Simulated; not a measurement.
# Mo(110) / 4.5 Å / 2 layers Ta(110) / 4.5 Å / Mo(110) under bias, part 2 of 2

Does scattering inside the middle film matter for Mo(110) / 4.5 Å / 2 layers Ta(110) / 4.5 Å / Mo(110)?

unnamed code; plane-wave DFT, PBE, PAW files; density and current solved under bias between two reservoirs (Landauer), atoms on ideal sites.

So far. Step 2 (With a voltage probe of 50 meV): The biased cycles converged, and the potential of a lead differs from one period to the next by at most 86 meV, more than the few hundredths of an eV wanted.

**3. Coherent transport alone**

The probe is taken away, which leaves coherent transport: elastic scattering and the film's resonances stay, the loss of phase and energy in the film goes, and states bound in the film are filled by rule, by the side they lie on.

Input file input.yaml:

```yaml
crystal:
  lattice:
    - [1.5735, -2.2252650404, 0.0]
    - [1.5735, 2.2252650404, 0.0]
    - [0.0, 0.0, 70.077139145]
  atoms:
    - { symbol: Mo, position: [0.0, 0.0, 0.0998899225] }
    - { symbol: Mo, position: [0.5, 0.5, 0.13164443] }
    - { symbol: Mo, position: [0.0, 0.0, 0.1633989375] }
    - { symbol: Mo, position: [0.5, 0.5, 0.195153445] }
    - { symbol: Mo, position: [0.0, 0.0, 0.2269079525] }
    - { symbol: Mo, position: [0.5, 0.5, 0.25866246] }
    - { symbol: Mo, position: [0.0, 0.0, 0.2904169675] }
    - { symbol: Mo, position: [0.5, 0.5, 0.322171475] }
    - { symbol: Mo, position: [0.0, 0.0, 0.3539259825] }
    - { symbol: Mo, position: [0.5, 0.5, 0.38568049] }
    - { symbol: Mo, position: [0.0, 0.0, 0.4174349975] }
    - { symbol: Ta, position: [0.5, 0.5, 0.4816499477] }
    - { symbol: Ta, position: [0.0, 0.0, 0.5183500523] }
    - { symbol: Mo, position: [0.0, 0.0, 0.5825650025] }
    - { symbol: Mo, position: [0.5, 0.5, 0.61431951] }
    - { symbol: Mo, position: [0.0, 0.0, 0.6460740175] }
    - { symbol: Mo, position: [0.5, 0.5, 0.677828525] }
    - { symbol: Mo, position: [0.0, 0.0, 0.7095830325] }
    - { symbol: Mo, position: [0.5, 0.5, 0.74133754] }
    - { symbol: Mo, position: [0.0, 0.0, 0.7730920475] }
    - { symbol: Mo, position: [0.5, 0.5, 0.804846555] }
    - { symbol: Mo, position: [0.0, 0.0, 0.8366010625] }
    - { symbol: Mo, position: [0.5, 0.5, 0.86835557] }
    - { symbol: Mo, position: [0.0, 0.0, 0.9001100775] }
kpoints:
  mp_grid: { grid: [8, 8, 1] }
hamiltonian:
  xc: pbe
scf:
  occupations: { method: fermi_dirac, width: 0.1 }
  max_iter: 80
output:
  current_voltage:
    leads: [[4, 6], [17, 19]]
    bias: [0.5]
    kmesh: [14, 14]
    de: 0.036
    electrode_ends: [10, 13]
  write_potential: true
  write_density: true
  volumetric_format: npy
```

Command:

```
$ dft run input.yaml --threads 4 --pin off --max-ram 15360MiB --backend cpu --events-out ev --progress --plain --runs-dir out
```

Numbers of over 12 decimals in the logs are rounded to 6 here.

Output:

```text
[...]
Crystal: 24 atoms, lattice volume = 490.744 Å³
Basis set: ecut = 420 eV, 9749 PW (Γ)
Bands: 201, of which v1, the nominal top of the filled ones, is band 167 counted from 1 (166 counted from 0)
Symmetry: 4 space group operations
[...]
k-points: 21 of 64
[...]
SCF iter   1: F=—  HF=-128890.402667 eV  |F-HF|=—  |Δ(HF+E_count)|=         —  Δρ=6.68e-3  dr2=4.23e1  ethr=1.77e-3  ⟨swp⟩=7.4  Hψ=18384  notcnv=0  defer=2
[...]
SCF iter   9: F=-128890.291924 eV  HF=-128890.291924 eV  |F-HF|=5.33e-9  |Δ(HF+E_count)|=   3.96e-9  Δρ=9.47e-7  dr2=1.44e-8  ethr=2.99e-11  ⟨swp⟩=7.5  Hψ=11688  notcnv=0
SCF 1 converged in 9 iterations: F = -128890.291924 eV  dr2 = 1.44e-8
[...]
bias +0 V, iteration  1: dr2 1.76e-2 eV, mean Fermi level 15.2013 eV
bias +0 V, iteration  2: dr2 1.01e-3 eV, mean Fermi level 15.2021 eV
bias +0 V, iteration  3: dr2 1.49e-4 eV, mean Fermi level 15.2028 eV
bias +0 V, iteration  4: dr2 5.44e-6 eV, mean Fermi level 15.2030 eV
bias +0 V, iteration  5: dr2 8.12e-7 eV, mean Fermi level 15.2031 eV
bias +0 V, iteration  6: dr2 5.34e-8 eV, mean Fermi level 15.2031 eV
bias +0.5 V, iteration  1: dr2 3.16e2 eV, mean Fermi level 15.1815 eV
bias +0.5 V, iteration  2: dr2 5.48e1 eV, mean Fermi level 15.2029 eV
bias +0.5 V, iteration  3: dr2 5.29e-1 eV, mean Fermi level 15.2081 eV
bias +0.5 V, iteration  4: dr2 2.87e-2 eV, mean Fermi level 15.2081 eV
bias +0.5 V, iteration  5: dr2 2.00e-3 eV, mean Fermi level 15.2073 eV
bias +0.5 V, iteration  6: dr2 6.73e-4 eV, mean Fermi level 15.2072 eV
bias +0.5 V, iteration  7: dr2 1.44e-4 eV, mean Fermi level 15.2071 eV
bias +0.5 V, iteration  8: dr2 5.89e-6 eV, mean Fermi level 15.2070 eV
bias +0.5 V, iteration  9: dr2 1.78e-6 eV, mean Fermi level 15.2070 eV
bias +0.5 V, iteration 10: dr2 2.70e-8 eV, mean Fermi level 15.2070 eV
transmission: 291 of 2907 steps passed
transmission: 582 of 2907 steps passed
[...]
transmission: 2907 of 2907 steps passed
[...]
SCF converged after 9 iterations
Free energy (F): -128890.291924 eV
[...]
Internal energy: -128889.673242 eV  (E = F + TS)
E sigma→0 (E₀):  -128889.982583 eV
Entropy (-TS):   -0.618682 eV (-25.778 meV/atom)
Fermi energy:    15.201765 eV
[...]
--- Band table (eV; the first three rows and the last of 21) ---
  k-point 0: bands = [... 163 lower, 14.3800, 14.4133, 14.5426, 14.5434, 14.7471, 14.8679, 15.0614, 15.0623, ... 30 higher]
  k-point 1: bands = [... 163 lower, 14.3174, 14.4884, 14.5334, 14.6464, 14.6544, 14.6860, 14.8799, 14.9219, ... 30 higher]
  k-point 2: bands = [... 163 lower, 13.9323, 13.9323, 14.2165, 14.4926, 14.5634, 15.6208, 15.6766, 15.6767, ... 30 higher]
  k-point 20: bands = [... 163 lower, 16.0033, 16.0041, 16.2109, 16.2170, 16.4526, 16.4535, 16.4742, 16.4748, ... 30 higher]
--- Current–voltage curve ---
[...]
electrodes : end at 29.25 and 40.82 Å
  density    : 382 bands, filled at a thermal energy of 1.000e-1 eV; current at 300 K
[...]
At 0 V the conductance is 6.1113e-6 S, 8.7267e13 S/m².
  At 0.5 V, more electrons lie in bound states, which couple to no lead and are filled by their side, than have moved since 0 V: before a thin film that holds them the field can be low. See output.current_voltage.electrode_ends.
```

Wall time 15 min (4 threads of Arm Neoverse V1, shared host); peak memory 5.9 GiB.

Numbers from this step:

```yaml
conductance_at_0_v: 8.73e13 S/m²
conductance_at_0_v_per_cell: 0.07887 G₀
current_at_0p5_v: 3.24e-6 A
voltage_drop_at_0p5_v: 0.4455 V
i_v_at_the_lowest_positive_bias_per_cell: 0.08370 G₀
```

Cell area 7.003 Å². Table of current through one cell, I by bias:

```csv
bias (V),"current through one cell, I (μA)"
0.000,0
0.500,3.24
```

Curves for up to five of the biases; the window between the two Fermi levels is ±V/2. The transmission per spin, zone mean by energy, zero at the mean Fermi level; read off at these points:

```csv
energy (eV),0 V,0.5 V
-0.540,-,0.0899
-0.504,-,0.0775
-0.468,-,0.0844
-0.432,-,0.0701
-0.396,-,0.0605
-0.360,-,0.0547
-0.324,-,0.0641
-0.288,0.0983,0.0941
-0.252,0.133,0.103
-0.216,0.122,0.104
-0.180,0.108,0.0900
-0.144,0.0763,0.0650
-0.108,0.0665,0.0661
-0.072,0.0652,0.0636
-0.036,0.0696,0.0702
0.000,0.0712,0.0602
0.036,0.0793,0.0687
0.072,0.122,0.0938
0.108,0.131,0.0966
0.144,0.144,0.0899
0.180,0.156,0.0885
0.216,0.186,0.0923
0.252,0.192,0.0986
0.288,0.193,0.126
0.324,-,0.169
0.360,-,0.191
0.396,-,0.178
0.432,-,0.177
0.468,-,0.182
0.504,-,0.190
0.540,-,0.214
```

The open channels of the leads at 0 V, zone mean by energy, zero at the Fermi level:

```csv
energy (eV),channels left,channels right
-0.288,1.10,1.10
-0.252,1.06,1.06
-0.216,1.06,1.06
-0.180,1.06,1.06
-0.144,1.06,1.06
-0.108,1,1
-0.072,1,1
-0.036,1,1
0.000,1.02,1.02
0.036,1.03,1.03
0.072,1.03,1.03
0.108,1.09,1.09
0.144,1.17,1.17
0.180,1.23,1.23
0.216,1.26,1.30
0.252,1.32,1.32
0.288,1.30,1.30
```

Table of Hartree potential energy less that at 0 V, planar mean, 0.5 V by z:

z (Å), Hartree potential energy less that at 0 V, planar mean, 0.5 V (eV) and a bar from the least value:
```
      2.5      0.128 ######################
      5.0      0.242 #############################
      7.5      0.254 ##############################
     10.0      0.254 ##############################
     12.5      0.251 ##############################
     15.0      0.246 ##############################
     17.5      0.241 #############################
     20.0      0.230 #############################
     22.5      0.223 ############################
     25.0      0.210 ###########################
     27.5      0.201 ###########################
     30.0      0.186 ##########################
     32.5      0.022 ################
     35.0      0.018 ################
     37.5     -0.071 ###########
     40.0     -0.173 ####
     42.5     -0.200 ###
     45.0     -0.203 ###
     47.5     -0.219 ##
     50.0     -0.223 #
     52.5     -0.231 #
     55.0     -0.238 
     57.5     -0.244 
     60.0     -0.246 
     62.5     -0.246 
     65.0     -0.238 
     67.5     -0.128 #######
     70.0     -0.002 ###############
```

The conductance at 0 V is 8.7e13 S/m², 6.8 % under the 9.4e13 S/m² of the last finished run.

**4. Outcome**

```json
{"conductance at 0 V, with the probe": "9.4e13 S/m²", "current density at 0.5 V, with the probe": "5.18e13 A/m²", "voltage drop at 0.5 V, with the probe": "0.436 V"}
```

With the voltage probe the junction passes 5.2e13 A/m² at 0.5 V and has a conductance of 9.4e13 S/m² at 0 V. With 0.085 G0 per surface cell the junction lies between tunnelling and contact. 87.1 % of the bias falls between the cuts in the two leads at 0.5 V, the rest at the reservoirs. The leads' potential fails to repeat by up to 86 meV, more than the few hundredths of an eV wanted. On every other k-point the current with the probe differs by up to 27 % (at 0.5 V), so the mesh isn't converged. On every other k-point the current without the probe differs by up to 33 % (at 0.5 V), so the mesh isn't converged. With the voltage probe the current at 0.5 V is 1.12 times that of coherent transport alone, a difference no larger than the currents' own change on the half mesh. Spin-orbit coupling is left out, which matters for Ta. Ta(110) is compressed by 4.7 % in plane to fit Mo(110), at its own atomic volume.

[Logs are printed without paths, hosts, clocks, repeated set-up lines and the standing remarks that a program may print on its own settings, such as how far it seeks lower states.]

[Hosts, paths, dates, database ids (printed as entryN), source tags and the programs' standing remarks are cut or masked in the printed files.]
